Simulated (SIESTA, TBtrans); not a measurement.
# Transport through 9 atomic layers of InAs(001), As-terminated, between Mo(100) leads (relaxed at zero bias, lead layers held), part 2 of 2

Which level of theory is enough for the transmission of 9 atomic layers of InAs(001), As-terminated, between Mo(100) leads (relaxed at zero bias, lead layers held)? The current runs along the third cell vector; the first and last atoms are layers of the leads.

SIESTA 5.4.2 and TBtrans 5.4.2; PBE, numerical atomic orbitals (DZP), PseudoDojo norm-conserving files converted to PSML; other levels are named step by step (the session's first sound run).

So far, conductance (G₀): step 5 (T(E) at 0 V, case PBE, DZP, periodic) 0.112. Also open channels of the lead: step 5 3.32.

### 6. The junction at zero bias, case basis SZP

This step: PBE, numerical atomic orbitals (SZP), PseudoDojo norm-conserving files converted to PSML; periodic run of the junction (SIESTA 5.4.2).

Changed here: basis SZP. A smaller basis is cheaper as a rule and a larger one more complete; the conductance shows what that is worth. The electrode was run again at this level first.

File DEV.fdf:

```
SystemLabel DEV
NumberOfAtoms 35
NumberOfSpecies 3
%block ChemicalSpeciesLabel
  1 42 Mo
  2 33 As
  3 49 In
%endblock ChemicalSpeciesLabel
LatticeConstant 1.0 Ang
%block LatticeVectors
  4.468915 0.000000 0.000000
  0.000000 4.468915 0.000000
  0.000000 0.000000 34.513815
%endblock LatticeVectors
AtomicCoordinatesFormat Ang
%block AtomicCoordinatesAndAtomicSpecies
  0.000000 0.000000 0.790000 1
  2.234457 2.234457 0.790000 1
  2.234457 0.000000 2.370000 1
  0.000000 2.234457 2.370000 1
  0.000000 0.000000 3.950000 1
  2.234457 2.234457 3.950000 1
  2.234457 0.000000 5.530000 1
  0.000000 2.234457 5.530000 1
  -0.000000 0.000001 7.091485 1
  2.234458 2.234458 7.150990 1
  2.234455 0.000002 8.638542 1
  0.000001 2.234459 8.591643 1
  -0.000004 0.000002 10.008295 2
  2.234456 -0.000001 11.877429 3
  2.234457 2.234457 13.419499 2
  0.000004 2.234457 14.959811 3
  0.000001 -0.000003 16.471430 2
  2.234459 0.000004 17.978785 3
  2.234465 2.234450 19.515124 2
  0.000016 2.234335 21.058050 3
  -0.000103 -0.000165 22.943722 2
  2.234510 -0.000059 24.364359 1
  -0.000008 2.234314 24.316528 1
  -0.000026 -0.000055 25.856693 1
  2.234441 2.234439 25.798244 1
  2.234454 -0.000013 27.440695 1
  -0.000007 2.234454 27.449605 1
  0.000000 0.000000 28.983815 1
  2.234457 2.234457 28.983815 1
  2.234457 0.000000 30.563815 1
  0.000000 2.234457 30.563815 1
  0.000000 0.000000 32.143815 1
  2.234457 2.234457 32.143815 1
  2.234457 0.000000 33.723815 1
  0.000000 2.234457 33.723815 1
%endblock AtomicCoordinatesAndAtomicSpecies
XC.Functional GGA
XC.Authors PBE
PAO.BasisSize SZP
PAO.EnergyShift 0.01 Ry
PAO.SplitNorm 0.15
Mesh.Cutoff 300 Ry
ElectronicTemperature 300 K
Spin non-polarized
MaxSCFIterations 200
SCF.MustConverge true
SCF.DM.Tolerance 0.0001
SCF.H.Tolerance 0.001 eV
SCF.Mixer.Method Pulay
SCF.Mixer.Weight 0.05
SCF.Mixer.History 10
WriteMullikenPop 1
%block kgrid.MonkhorstPack
  6 0 0 0.0
  0 6 0 0.0
  0 0 2 0.0
%endblock kgrid.MonkhorstPack
%block TS.Elecs
  Left
  Right
%endblock TS.Elecs
%block TS.Elec.Left
  HS ELEC.TSHS
  DM-init bulk
  chemical-potential Left
  semi-inf-direction -A3
  electrode-position 1
  bulk true
  Eta 0.0001 eV
  Out-of-core true
  tbt.Out-of-core false
%endblock TS.Elec.Left
%block TS.Elec.Right
  HS ELEC.TSHS
  DM-init bulk
  chemical-potential Right
  semi-inf-direction +A3
  electrode-position end -1
  bulk true
  Eta 0.0001 eV
  Out-of-core true
  tbt.Out-of-core false
%endblock TS.Elec.Right
%block TS.ChemPots
  Left
  Right
%endblock TS.ChemPots
%block TS.ChemPot.Left
  mu V/2
  contour.eq
    begin
      C-Left
      T-Left
    end
%endblock TS.ChemPot.Left
%block TS.Contour.C-Left
  part circle
  from -80.0 eV + V/2 to -10 kT + V/2
  points 40
  method g-legendre
%endblock TS.Contour.C-Left
%block TS.Contour.T-Left
  part tail
  from prev to inf
  points 10
  method g-fermi
%endblock TS.Contour.T-Left
%block TS.ChemPot.Right
  mu -V/2
  contour.eq
    begin
      C-Right
      T-Right
    end
%endblock TS.ChemPot.Right
%block TS.Contour.C-Right
  part circle
  from -80.0 eV - V/2 to -10 kT - V/2
  points 40
  method g-legendre
%endblock TS.Contour.C-Right
%block TS.Contour.T-Right
  part tail
  from prev to inf
  points 10
  method g-fermi
%endblock TS.Contour.T-Right
TS.Elecs.Neglect.Principal true
TS.Contours.Eq.Pole 2.5 eV
%block TS.Contours.nEq
  neq
%endblock TS.Contours.nEq
%block TS.Contour.nEq.neq
  part line
  from -|V|/2 - 5 kT to |V|/2 + 5 kT
  delta 0.02 eV
  method mid-rule
%endblock TS.Contour.nEq.neq
Diag.ParallelOverK true
SaveElectrostaticPotential true
DM.UseSaveDM true
SolutionMethod diagon
TS.HS.Save true
```

Run with:

```
$ OMP_NUM_THREADS=1 mpirun -n 4 siesta DEV.fdf > szp.scf0.out
```

It took 3.6 min on 4 MPI ranks of Intel Xeon Platinum 8259CL at 2.50GHz (Skylake/Cascade Lake), shared host; peak memory 1.4 GiB.

Numbers from this step:

```
free energy  : -71347.6604 eV
Fermi energy : -3.473 eV
orbitals     : 464
lead step    : 0.003600 eV
```

Counted from each run's Fermi level, the end layer's on-site energies lie 0.0036 eV from those of the bulk electrode, a small step on average. The largest force on an atom between the electrode layers is 0.52 eV/Å.

### 7. Transmission at zero bias, case basis SZP

This step: PBE, numerical atomic orbitals (SZP), PseudoDojo norm-conserving files converted to PSML; Hamiltonian of the periodic cell between leads' self-energies (TBtrans 5.4.2).

File TBT.fdf:

```
TS.Voltage 0 eV
TBT.HS DEV.TSHS
%block TBT.k
  12 0 0 0.0
  0 12 0 0.0
  0 0 1 0.0
%endblock TBT.k
%block TBT.Contour.line
  from -1.02 eV to 1.02 eV
  delta 0.04 eV
  method mid-rule
%endblock TBT.Contour.line
TBT.T.Bulk true
TBT.DOS.Gf true
TBT.T.Eig 0
TBT.Elecs.Eta 0.0001 eV
%include DEV.fdf
```

Run with:

```
$ OMP_NUM_THREADS=1 mpirun -n 4 tbtrans TBT.fdf > szp.tbt0.out
```

It took 2.2 min on 4 MPI ranks; peak memory 0.23 GiB.

This step gave:

| Property | Result |
| --- | --- |
| transmission at the Fermi level | 0.1252 |
| conductance | 0.1137 G₀ |
| conductance per area | 4.41e13 S/m² |

One spin. Transmission against energy, zero at the Fermi level:

| energy (eV) | transmission |
| --- | --- |
| -1.000 | 0.0114 |
| -0.960 | 0.0122 |
| -0.880 | 0.0108 |
| -0.840 | 0.0128 |
| -0.800 | 0.0166 |
| -0.720 | 0.0533 |
| -0.680 | 0.0533 |
| -0.640 | 0.0700 |
| -0.600 | 0.0786 |
| -0.560 | 0.0424 |
| -0.520 | 0.0363 |
| -0.440 | 0.0378 |
| -0.400 | 0.0463 |
| -0.360 | 0.0480 |
| -0.280 | 0.0991 |
| -0.240 | 0.0784 |
| -0.200 | 0.0894 |
| -0.120 | 0.118 |
| -0.080 | 0.111 |
| -0.040 | 0.111 |
| 0.000 | 0.125 |
| 0.040 | 0.110 |
| 0.080 | 0.0920 |
| 0.120 | 0.0924 |
| 0.200 | 0.0692 |
| 0.240 | 0.0426 |
| 0.280 | 0.0486 |
| 0.360 | 0.0877 |
| 0.400 | 0.112 |
| 0.440 | 0.116 |
| 0.520 | 0.106 |
| 0.560 | 0.110 |
| 0.640 | 0.176 |
| 0.680 | 0.191 |
| 0.720 | 0.184 |
| 0.800 | 0.260 |
| 0.840 | 0.350 |
| 0.880 | 0.348 |
| 0.960 | 0.399 |
| 1.000 | 0.408 |

The conductance is 0.114 G0, 1.9 % over that of the case PBE, DZP, periodic. Per area that is a resistance of 0.0227 Ω µm².

### 8. Levels compared

This step: transmission of one junction over levels of basis, functional and code, with cost (SIESTA post-processed).

The levels are set side by side. They share one geometry, unless a row names other leads, so they differ by the settings that each row names.

Times from shared hosts. Ladder, by row:

| level | program | T at E_F, sum over listed spins | conductance (G0) | r.m.s. of T(E) from the first row | core-minutes, all zero-bias steps |
| --- | --- | --- | --- | --- | --- |
| PBE, DZP, periodic | TBtrans | 0.124 | 0.1115 | 0 | 60.97 |
| basis SZP | TBtrans | 0.1252 | 0.1137 | 0.01132 | 25.05 |

1e-10 stands for smaller values and for energies where a level's lead has no channel. Table of transmission by energy, zero at the Fermi level:

| energy (eV) | PBE, DZP, periodic | basis SZP |
| --- | --- | --- |
| -1.000 | 0.0125 | 0.0114 |
| -0.920 | 0.0213 | 0.0131 |
| -0.880 | 0.0117 | 0.0108 |
| -0.800 | 0.0165 | 0.0166 |
| -0.720 | 0.0798 | 0.0533 |
| -0.640 | 0.0654 | 0.0700 |
| -0.600 | 0.0894 | 0.0786 |
| -0.520 | 0.0326 | 0.0363 |
| -0.440 | 0.0549 | 0.0378 |
| -0.360 | 0.0502 | 0.0480 |
| -0.320 | 0.109 | 0.104 |
| -0.240 | 0.0763 | 0.0784 |
| -0.160 | 0.103 | 0.0997 |
| -0.120 | 0.113 | 0.118 |
| -0.040 | 0.108 | 0.111 |
| 0.000 | 0.124 | 0.125 |
| 0.040 | 0.107 | 0.110 |
| 0.120 | 0.101 | 0.0924 |
| 0.160 | 0.100 | 0.0933 |
| 0.240 | 0.0420 | 0.0426 |
| 0.320 | 0.100 | 0.0438 |
| 0.360 | 0.107 | 0.0877 |
| 0.440 | 0.114 | 0.116 |
| 0.520 | 0.0990 | 0.106 |
| 0.600 | 0.129 | 0.125 |
| 0.640 | 0.173 | 0.176 |
| 0.720 | 0.193 | 0.184 |
| 0.800 | 0.267 | 0.260 |
| 0.880 | 0.347 | 0.348 |
| 0.920 | 0.372 | 0.371 |
| 1.000 | 0.407 | 0.408 |

### 9. Results

```yaml
conductance_pbe_dzp_periodic: 0.112 G₀
conductance_basis_szp: 0.114 G₀
largest_force_component_left_on_a_free_atom_in_the_relaxation_shown_at_its_settings: 0.0723 eV/Å
```

What this shows: The conductance is 0.112 G0 by PBE, DZP, periodic and spans 0.112 (PBE, DZP, periodic) to 0.114 G0 (basis SZP) over the 2 levels of the ladder counted here; side tests aren't counted. So the choice hardly matters here. In the case PBE, DZP, periodic the junction passes 3.4 % of what the lead's channels allow. Among rungs that give a conductance the cost spans 25 to 61 core-minutes on shared hosts, where costs within about 30 % count as alike and the number of cycles enters too; among the ladder's rungs the cheapest within 10 % of the conductance by PBE, DZP, periodic is basis SZP, a match at the Fermi level that need not hold over the whole curve. In the case basis SZP T(E) doesn't run one way near the Fermi level; it lies from 0.092 to 0.13 within 0.08 eV. The transverse mesh and the energy step were not refined, so the conductance is not shown to be converged. The barrier is strained to the lead's lattice, with one termination and registry; semilocal functionals give it too small a gap. Of the session's 8 records, 1 is not shown: repeated electrode runs and relaxations, cycles of the same form as earlier ones, some side tests of settings, or summaries that rest on unsound runs.

[Logs are printed without paths, hosts, clocks, repeated set-up lines and the standing remarks that a program may print on its own settings, such as how far it seeks lower states.]

[Hosts, paths, dates, database ids (printed as entryN), source tags and the programs' standing remarks are cut or masked in the printed files.]
